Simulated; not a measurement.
# Simulated STM of Ir(533)

Wanted: filled- and empty-state images of Ir(533).

Calculated with an electronic-structure code; plane-wave DFT, LDA, built-in PAW, in the first sound run; inputs show where later runs differ.

### Step 1. Set-up

The cell holds 11 atoms: 11 Ir. Cell: a = 2.715 Å, b = 9.006 Å, c = 22.856 Å, α = 90.0°, β = 90.0°, γ = 98.7°. Vacuum lies along c.

### Step 2. Relaxation

The structure is relaxed first, because levels and dipoles at a surface follow the positions of the outer atoms.

input.yaml reads:

```yaml
crystal:
  lattice:
    - [2.71529004, 0.0, 0.0]
    - [-1.35764502, 8.90267376, 0.0]
    - [0.0, 0.0, 22.8559451008]
  atoms:
    - { symbol: Ir, position: [0.11627907, 0.23255814, 0.371894488] }
    - { symbol: Ir, position: [0.48837209, 0.97674419, 0.3975155904] }
    - { symbol: Ir, position: [0.86046512, 0.72093023, 0.4231366928] }
    - { symbol: Ir, position: [0.23255814, 0.46511628, 0.4487577952] }
    - { symbol: Ir, position: [0.60465116, 0.20930233, 0.4743788976] }
    - { symbol: Ir, position: [0.97674419, 0.95348837, 0.5] }
    - { symbol: Ir, position: [0.34883721, 0.69767442, 0.5256211024] }
    - { symbol: Ir, position: [0.72093023, 0.44186047, 0.5512422048] }
    - { symbol: Ir, position: [0.09302326, 0.18604651, 0.5768633072] }
    - { symbol: Ir, position: [0.46511628, 0.93023256, 0.6024844096] }
    - { symbol: Ir, position: [0.8372093, 0.6744186, 0.628105512] }
kpoints:
  mp_grid: { grid: [10, 3, 1] }
hamiltonian:
  xc: lda
scf:
  occupations: { method: fermi_dirac, width: 0.1 }
  convergence: { dr2_threshold: 1.0e-08 }
efield:
  axis: 3
  dipole_correction: true
  ramp_position: 0.97
  ramp_width: 0.06
relax:
  f_tol: 0.015
  max_steps: 90
  constraints: [{ sites: [0, 1, 2] }]
output:
  write_potential: true
  write_density: true
  volumetric_format: npy
```

Command:

```bash
> dft run input.yaml --threads 4 --pin off --max-ram 6144MiB --backend cpu --events-out ev --progress --plain --runs-dir out
```

Numbers of over 12 decimals in the logs are rounded to 6 here.

The program printed:

```text
Warning: crystal.symmetry: narrowed to the stabiliser of the k-point mesh — unitary ops 2 → 1; excluded 1 operation that carries a point of the 10×3×1 mesh (shift [0, 0, 0]) off the mesh (the run samples exactly the mesh kpoints.mp_grid names, as under crystal.symmetry.detect: false, and its converged state has the mesh's symmetry, not the crystal's; ε∞, the Born charges and the force constants of a linear response (`dielectric:` by the response, `phonons.method: dfpt`) are averaged over those of the crystal's operations that the state keeps within a tolerance, where `mesh_tensors`, `unaveraged_element` or `gamma_mean_max_change_ev_ang2` stands beside them; [rest of the remark cut]
Engine: dft, aarch64-unknown-linux-gnu
Pseudopotentials: kind: paw
Pseudopotential: Ir, paw, valence charge 17, recommended cutoff 420 eV (normal), Ir.paw
Functional definition: SPW92
  exchange = slater_x
  correlation = pw_c
Crystal: 11 atoms, lattice volume = 552.505 Å³
Basis set: ecut = 420 eV, 10849 PW (Γ)
Bands: 113, of which v1, the nominal top of the filled ones, is band 94 counted from 1 (93 counted from 0)
Symmetry: 1 space group operations
k-points: 16 of 30 (time reversal used)
Non-local potential: Ir, projectors of the file, l = 0: 3, l = 1: 2, l = 2: 2, l = 3: 1
PAW form: soft (Blöchl's): semilocal exchange-correlation on the pseudo side does not see the compensation charge
PAW frozen core: Ir, regenerated for the run's functional, and the local potential with it (the file was generated under x = pbe(κ = 0.804, μ = 0.219515), c = pbe(β = 0.066725))
PAW one-centre angular grid: Ir, 590 points (default); XC on 64 Gauss nodes
Initial density: superposition of atomic densities (neutral atoms: chi_scale 0, normalization atom), corrected by the library's trained network
Initial wavefunctions: pseudopotential atomic-orbital guess
Functional: x = slater, c = lda
SCF iter   1: F=—  HF=-128286.937656 eV  |F-HF|=—  |Δ(HF+E_count)|=         —  Δρ=6.11e-3  dr2=1.20e-1  ethr=1.77e-3  p=-0.000 e·Å  D=-6.41e-10 V/Å  ΔV_dip=0.00 eV  dr2_dipole=9.39e-10  V_vac-E_F(+/−)=5.38/5.38 eV  ⟨swp⟩=8.5  Hψ=8248  notcnv=0  defer=18
efield: sawtooth ramp at fractional position 0.9700 (set: `efield.ramp_position`, or a place that a band, a saddle search or an elastic batch's reference lends), width 0.0600; the density the first Hamiltonian is built on has a dipole p = -0.000 e·Å; the dipole correction subtracts the counter field D = -6.41e-10 V/Å, which shifts the + side's vacuum level by +0.00 eV against the − side's; the planar-averaged density in the ramp window peaks in size at 7.7e-6 e/Å³
preconditioner: auto → LDOS  [metal: Δε(μ)=0.001 eV  Ē_g=5.827 eV  σ=0.100 eV  W_gap=0.00  n_scr=86 (ndim 8)  ℏωp=15.7 eV  f_vac=0.635  D(μ)=16.47/eV (n_scr^D=90)  β→1.0]
SCF iter   2: F=—  HF=-128286.933966 eV  |F-HF|=—  |Δ(HF+E_count)|=   3.69e-3  Δρ=2.85e-3  dr2=5.21e-2  ethr=6.43e-5  p=0.000 e·Å  D=6.74e-6 V/Å  ΔV_dip=-0.00 eV  dr2_dipole=3.78e-10  V_vac-E_F(+/−)=5.58/5.58 eV  ⟨swp⟩=3.4  Hψ=4568  notcnv=0  defer=33
SCF iter   3: F=—  HF=-128286.922211 eV  |F-HF|=—  |Δ(HF+E_count)|=   1.18e-2  Δρ=8.76e-4  dr2=6.70e-3  ethr=2.79e-5  p=-0.000 e·Å  D=-2.40e-6 V/Å  ΔV_dip=0.00 eV  dr2_dipole=1.37e-10  V_vac-E_F(+/−)=5.60/5.60 eV  ⟨swp⟩=2.4  Hψ=3183  notcnv=0  defer=33
SCF iter   4: F=—  HF=-128286.920832 eV  |F-HF|=—  |Δ(HF+E_count)|=   1.38e-3  Δρ=3.21e-4  dr2=9.08e-4  ethr=3.58e-6  p=0.000 e·Å  D=5.30e-7 V/Å  ΔV_dip=-0.00 eV  dr2_dipole=3.23e-9  V_vac-E_F(+/−)=5.63/5.63 eV  ⟨swp⟩=2.9  Hψ=3393  notcnv=0  defer=33
SCF iter   5: F=—  HF=-128286.920667 eV  |F-HF|=—  |Δ(HF+E_count)|=   1.65e-4  Δρ=7.64e-5  dr2=9.04e-5  ethr=4.85e-7  p=0.000 e·Å  D=5.34e-8 V/Å  ΔV_dip=-0.00 eV  dr2_dipole=5.43e-10  V_vac-E_F(+/−)=5.64/5.64 eV  ⟨swp⟩=2.1  Hψ=2708  notcnv=0  defer=33
SCF iter   6: F=—  HF=-128286.920676 eV  |F-HF|=—  |Δ(HF+E_count)|=   8.77e-6  Δρ=3.85e-5  dr2=1.46e-5  ethr=4.83e-8  p=-0.000 e·Å  D=-4.75e-7 V/Å  ΔV_dip=0.00 eV  dr2_dipole=5.79e-11  V_vac-E_F(+/−)=5.65/5.65 eV  ⟨swp⟩=2.3  Hψ=2806  notcnv=0  defer=33
SCF iter   7: F=—  HF=-128286.920761 eV  |F-HF|=—  |Δ(HF+E_count)|=   8.52e-5  Δρ=1.11e-5  dr2=1.59e-6  ethr=7.83e-9  p=0.000 e·Å  D=3.09e-7 V/Å  ΔV_dip=-0.00 eV  dr2_dipole=1.63e-11  V_vac-E_F(+/−)=5.65/5.65 eV  ⟨swp⟩=2.7  Hψ=3187  notcnv=0  defer=32
SCF iter   8: F=—  HF=-128286.920762 eV  |F-HF|=—  |Δ(HF+E_count)|=   7.05e-7  Δρ=4.02e-6  dr2=2.09e-7  ethr=8.49e-10  p=-0.000 e·Å  D=-2.24e-7 V/Å  ΔV_dip=0.00 eV  dr2_dipole=2.03e-13  V_vac-E_F(+/−)=5.65/5.65 eV  ⟨swp⟩=2.5  Hψ=2982  notcnv=0  defer=32
SCF iter   9: F=—  HF=-128286.920762 eV  |F-HF|=—  |Δ(HF+E_count)|=   9.54e-8  Δρ=1.28e-6  dr2=1.41e-8  ethr=1.12e-10  p=0.000 e·Å  D=7.55e-8 V/Å  ΔV_dip=-0.00 eV  dr2_dipole=1.55e-13  V_vac-E_F(+/−)=5.65/5.65 eV  ⟨swp⟩=2.2  Hψ=2564  notcnv=0  defer=30
SCF iter  10: F=-128286.920762 eV  HF=-128286.920762 eV  |F-HF|=5.82e-10  |Δ(HF+E_count)|=   1.85e-8  Δρ=5.02e-7  dr2=2.10e-9  ethr=5.35e-12  p=-0.000 e·Å  D=-9.10e-8 V/Å  ΔV_dip=0.00 eV  dr2_dipole=1.12e-14  V_vac-E_F(+/−)=5.65/5.65 eV  ⟨swp⟩=10.0  Hψ=12635  notcnv=0
SCF 1 converged in 10 iterations: F = -128286.920762 eV  dr2 = 2.10e-9
  greatest PAW one-centre occupation: 1.000 electrons in one spin orbital (limit 2), on the Ir atom at site 6 (counted from 0), in its partial waves of l = 0
relax step   1: F+E_penalty+E_count = -128286.92076185 eV  Δ(F+E_penalty+E_count) = +0.000e0 eV  max|allowed force component| = 1.975e0 eV/Å  Δτ_max = 0.0000 Å  (10 SCF iters, accepted)
Initial density: handed on by an earlier stage of this run
Initial wavefunctions: those handed on with the density
iter 1 solved again at ethr=1.46e-3 eV; its pass at ethr=3.10e-3 eV (dr2=2.74e0 eV) is discarded
SCF iter   1: F=—  HF=-128287.456731 eV  |F-HF|=—  |Δ(HF+E_count)|=         —  Δρ=9.01e-3  dr2=2.19e0  ethr=1.46e-3  p=0.000 e·Å  D=6.76e-8 V/Å  ΔV_dip=-0.00 eV  dr2_dipole=5.56e-1  V_vac-E_F(+/−)=5.61/5.61 eV  ⟨swp⟩=1.6  Hψ=6022  notcnv=0  defer=38
efield: sawtooth ramp at fractional position 0.9700 (set: `efield.ramp_position`, or a place that a band, a saddle search or an elastic batch's reference lends), width 0.0600; the density the first Hamiltonian is built on has a dipole p = 0.000 e·Å; the dipole correction subtracts the counter field D = 6.76e-8 V/Å, which shifts the + side's vacuum level by -0.00 eV against the − side's; the planar-averaged density in the ramp window peaks in size at 2.5e-6 e/Å³
[...]
SCF iter  10: F=—  HF=-128287.490295 eV  |F-HF|=—  |Δ(HF+E_count)|=   4.66e-8  Δρ=7.91e-7  dr2=1.01e-8  ethr=5.35e-12  p=-0.007 e·Å  D=-2.32e-3 V/Å  ΔV_dip=0.05 eV  dr2_dipole=1.67e-11  V_vac-E_F(+/−)=5.59/5.53 eV  ⟨swp⟩=11.0  Hψ=13467  notcnv=0
SCF iter  11: F=-128287.490295 eV  HF=-128287.490295 eV  |F-HF|=2.47e-10  |Δ(HF+E_count)|=   1.08e-8  Δρ=3.64e-7  dr2=1.79e-9  ethr=5.35e-12  p=-0.007 e·Å  D=-2.33e-3 V/Å  ΔV_dip=0.05 eV  dr2_dipole=2.96e-11  V_vac-E_F(+/−)=5.59/5.53 eV  ⟨swp⟩=9.3  Hψ=11792  notcnv=0
SCF 3 converged in 11 iterations: F = -128287.490295 eV  dr2 = 1.79e-9
relax step   3: F+E_penalty+E_count = -128287.49029453 eV  Δ(F+E_penalty+E_count) = -1.295e-1 eV  max|allowed force component| = 3.619e-1 eV/Å  Δτ_max = 0.2000 Å  (11 SCF iters, accepted)
[...]
relax step   4: F+E_penalty+E_count = -128287.52504123 eV  Δ(F+E_penalty+E_count) = -3.475e-2 eV  max|allowed force component| = 5.904e-2 eV/Å  Δτ_max = 0.0619 Å  (9 SCF iters, accepted)
[...]
relax step   5: F+E_penalty+E_count = -128287.52527614 eV  Δ(F+E_penalty+E_count) = -2.349e-4 eV  max|allowed force component| = 3.375e-2 eV/Å  Δτ_max = 0.0077 Å  (7 SCF iters, accepted)
SCF iter   1: F=—  HF=-128287.525334 eV  |F-HF|=—  |Δ(HF+E_count)|=         —  Δρ=1.49e-4  dr2=1.72e-4  ethr=7.24e-7  p=-0.005 e·Å  D=-1.74e-3 V/Å  ΔV_dip=0.04 eV  dr2_dipole=7.49e-8  V_vac-E_F(+/−)=5.59/5.55 eV  ⟨swp⟩=2.2  Hψ=3029  notcnv=0  defer=38
efield: sawtooth ramp at fractional position 0.9700 (set: `efield.ramp_position`, or a place that a band, a saddle search or an elastic batch's reference lends), width 0.0600; the density the first Hamiltonian is built on has a dipole p = -0.005 e·Å; the dipole correction subtracts the counter field D = -1.74e-3 V/Å, which shifts the + side's vacuum level by +0.04 eV against the − side's; the planar-averaged density in the ramp window peaks in size at 2.3e-7 e/Å³
preconditioner: auto → LDOS  [metal: Δε(μ)=0.011 eV  Ē_g=6.130 eV  σ=0.100 eV  W_gap=0.03  n_scr=86 (ndim 8)  ℏωp=15.7 eV  f_vac=0.645  D(μ)=14.59/eV (n_scr^D=76)  β→1.0]
SCF iter   2: F=—  HF=-128287.525312 eV  |F-HF|=—  |Δ(HF+E_count)|=   2.19e-5  Δρ=6.39e-5  dr2=3.78e-5  ethr=9.20e-8  p=-0.005 e·Å  D=-1.73e-3 V/Å  ΔV_dip=0.04 eV  dr2_dipole=1.94e-7  V_vac-E_F(+/−)=5.59/5.55 eV  ⟨swp⟩=3.3  Hψ=4061  notcnv=0  defer=38
SCF iter   3: F=—  HF=-128287.525304 eV  |F-HF|=—  |Δ(HF+E_count)|=   8.54e-6  Δρ=2.87e-5  dr2=1.09e-5  ethr=2.02e-8  p=-0.005 e·Å  D=-1.73e-3 V/Å  ΔV_dip=0.04 eV  dr2_dipole=2.32e-8  V_vac-E_F(+/−)=5.59/5.55 eV  ⟨swp⟩=2.0  Hψ=3042  notcnv=0  defer=38
SCF iter   4: F=—  HF=-128287.525365 eV  |F-HF|=—  |Δ(HF+E_count)|=   6.16e-5  Δρ=7.95e-6  dr2=6.70e-7  ethr=5.84e-9  p=-0.005 e·Å  D=-1.73e-3 V/Å  ΔV_dip=0.04 eV  dr2_dipole=7.82e-9  V_vac-E_F(+/−)=5.59/5.55 eV  ⟨swp⟩=3.6  Hψ=3812  notcnv=0  defer=38
SCF iter   5: F=—  HF=-128287.525365 eV  |F-HF|=—  |Δ(HF+E_count)|=   1.12e-7  Δρ=1.94e-6  dr2=5.07e-8  ethr=3.58e-10  p=-0.005 e·Å  D=-1.73e-3 V/Å  ΔV_dip=0.04 eV  dr2_dipole=2.55e-10  V_vac-E_F(+/−)=5.59/5.55 eV  ⟨swp⟩=2.6  Hψ=3211  notcnv=0  defer=38
SCF iter   6: F=-128287.525365 eV  HF=-128287.525365 eV  |F-HF|=4.70e-9  |Δ(HF+E_count)|=   6.49e-8  Δρ=8.20e-7  dr2=6.54e-9  ethr=5.35e-12  p=-0.005 e·Å  D=-1.72e-3 V/Å  ΔV_dip=0.04 eV  dr2_dipole=5.03e-13  V_vac-E_F(+/−)=5.59/5.55 eV  ⟨swp⟩=11.0  Hψ=13562  notcnv=0
SCF 6 converged in 6 iterations: F = -128287.525365 eV  dr2 = 6.54e-9
relax step   6: F+E_penalty+E_count = -128287.52536536 eV  Δ(F+E_penalty+E_count) = -8.922e-5 eV  max|allowed force component| = 4.812e-3 eV/Å  Δτ_max = 0.0030 Å  (6 SCF iters, accepted)
NSCF: frozen V_eff on 16 k-points
the band table was solved once a step of the walk had ended and its energy, with any forces and stress, was formed, with the checks that follow a solve (9166 applications of the Hamiltonian). They found nothing against the state; the energy, forces and stress were not computed again (output.eigenvalues in the input reference)
WARN: The output density's exchange-correlation potential varies sharply where the density is thin. Do not read a vacuum level from v_tot or v_xc, or from such a field of the output density. On a cell that repeats whose density bears no net charge and no dipole along the vacuum's axis use v_es (v_loc + v_h of the components); under efield.dipole_correction with no amplitude use v_es + v_field, which holds any externa [...]
SCF converged after 6 iterations
Free energy (F): -128287.525365 eV
Harris-Foulkes:  -128287.525365 eV  (|F-HF|=4.70e-9)
Internal energy: -128287.046553 eV  (E = F + TS)
E sigma→0 (E₀):  -128287.285959 eV
Entropy (-TS):   -0.478813 eV (-43.528 meV/atom)
Fermi energy:    3.143041 eV
Dipole field:    D = -0.001724 V/Å  (p = -0.005263 e·Å, saw-weighted, corrected)
Work function:   Φ+ = 5.5906 eV   Φ− = 5.5512 eV
Levels:          The Fermi level and band energies are counted from a zero that moves with the ramp; work functions are not
--- Per-component energies (eV) ---
  E_band       = -5080.006489
  E_kinetic    = 6844.843227
  E_local      = -277198.638590  (includes V_loc(G=0)·N_el)
  E_nonlocal   = 884.966948
  E_hartree    = 135146.993724
  E_xc         = -2918.055395
  E_vxc        = -3282.307578  (∫ρ·V_xc dr)
  E_paw        = -98487.362978  (= ΣΔE_a)
  E_vpaw       = -2622.808096  (= ΣTr[D̂ρ^β])
  E_aug_tail   = 0.000523  (compensation charges beyond the density's cutoff)
  E_efield     = 0.000005  (sawtooth field / dipole correction)
  E_vefield    = -0.037649  (∫n·V_field dr)
  E_ewald      = 107435.678360
  E_core_change = 4.527624  (= ΣΔE_core)
  E_smearing   = -0.478813  (= −TS)
  E_closure    = 0.000000  (closes the sum)
  Σ components = -128287.525365   (vs F -128287.525365, Δ=0.00e0)
--- Forces (eV/Å), atoms counted from 1 ---
  atom   1  Ir     0.00105473    -0.78779744     0.72671826
  atom   2  Ir    -0.00204168     0.24279785    -0.30982420
  atom   3  Ir     0.00078331     0.54584524    -0.41674266
  atom   4  Ir     0.00001862     0.00100686    -0.00078184
  atom   5  Ir     0.00021146    -0.00005673    -0.00082485
  atom   6  Ir     0.00031287     0.00160720    -0.00165313
  atom   7  Ir    -0.00005242    -0.00436028     0.00280404
  atom   8  Ir    -0.00003906    -0.00014321    -0.00056522
  atom   9  Ir    -0.00007897    -0.00027052     0.00360255
  atom  10  Ir    -0.00011956    -0.00008458     0.00197128
  atom  11  Ir    -0.00004706     0.00144906    -0.00481185
  max |Σ_I F_I| component: 1.08e-4 eV/Å
--- Band table (eV; the first three rows and the last of 16) ---
  k-point 0: bands = [... 90 lower, 2.3649, 2.4280, 2.5344, 2.6761, 2.9503, 2.9993, 3.1868, 3.3239, ... 15 higher]
  k-point 1: bands = [... 90 lower, 2.3196, 2.6249, 2.6603, 2.7406, 2.8783, 3.1703, 3.2126, 3.3747, ... 15 higher]
  k-point 2: bands = [... 90 lower, 2.1798, 2.4815, 2.5547, 2.8602, 2.9090, 3.0717, 3.1525, 3.3539, ... 15 higher]
  k-point 15: bands = [... 90 lower, 3.5891, 3.6868, 3.7548, 3.8007, 4.0208, 4.1904, 4.3203, 4.4395, ... 15 higher]
--- Relaxed structure (6 steps of the walk, 6 accepted, 0 SCFs on fresh bases) ---
  F+E_penalty+E_count = -128287.52536536 eV   max|allowed force component| = 4.812e-3 eV/Å
  atoms:
    - { symbol: Ir, position: [0.11627907, 0.23255814, 0.371894] }
    - { symbol: Ir, position: [0.488372095, 0.97674419, 0.397516] }
    - { symbol: Ir, position: [0.860465115, 0.72093023, 0.4231366928] }
    - { symbol: Ir, position: [0.234508, 0.468766, 0.443912] }
    - { symbol: Ir, position: [0.608563, 0.217047, 0.468903] }
    - { symbol: Ir, position: [0.978135, 0.956171, 0.495078] }
    - { symbol: Ir, position: [0.346865, 0.694025, 0.520478] }
    - { symbol: Ir, position: [0.721391, 0.442927, 0.546391] }
    - { symbol: Ir, position: [0.094123, 0.188390, 0.567328] }
    - { symbol: Ir, position: [0.468829, 0.937080, 0.593274] }
    - { symbol: Ir, position: [0.846408, 0.692801, 0.615865] }
```

The job ended after 5.5 min (4 threads of Arm Neoverse N1, shared host; peak memory 1.7 GiB).

Relaxation path:

```
step  energy less that of the first step (eV)  largest force component (eV/Å)
   1                                   0.0000                          1.9753
   2                                  -0.4401                          0.7701
   3                                  -0.5695                          0.3619
   4                                  -0.6043                          0.0590
   5                                  -0.6045                          0.0337
   6                                  -0.6046                          0.0048
```

The atoms that moved most (Å):

```
atom     dx      dy      dz  length
Ir11  0.000   0.164  -0.280   0.324
Ir10  0.001   0.061  -0.211   0.219
 Ir9  0.000   0.021  -0.218   0.219
 Ir5  0.000   0.069  -0.125   0.143
 Ir7  0.000  -0.032  -0.118   0.122
 Ir4  0.000   0.032  -0.111   0.115
 Ir6  0.000   0.024  -0.113   0.115
 Ir8  0.000   0.009  -0.111   0.111
```

This step gave:

| Quantity | Value |
| --- | --- |
| energy at zero smearing | -128287.2860 eV |
| work function, upper face | 5.591 eV |
| work function, lower face | 5.551 eV |
| dipole along the normal | -0.005263 e·Å |
| step between the vacuum levels | 0.03940 eV |

The relaxation took 6 steps and lowered the energy by 0.60 eV; the largest force on the free atoms ends at 0.0048 eV/Å.

The work function of the upper face is 5.59 eV.

(Continued in part 2 of 3.)

[Logs are printed without paths, hosts, clocks, repeated set-up lines and the standing remarks that a program may print on its own settings, such as how far it seeks lower states.]

[Hosts, paths, dates, database ids (printed as entryN), source tags and the programs' standing remarks are cut or masked in the printed files.]
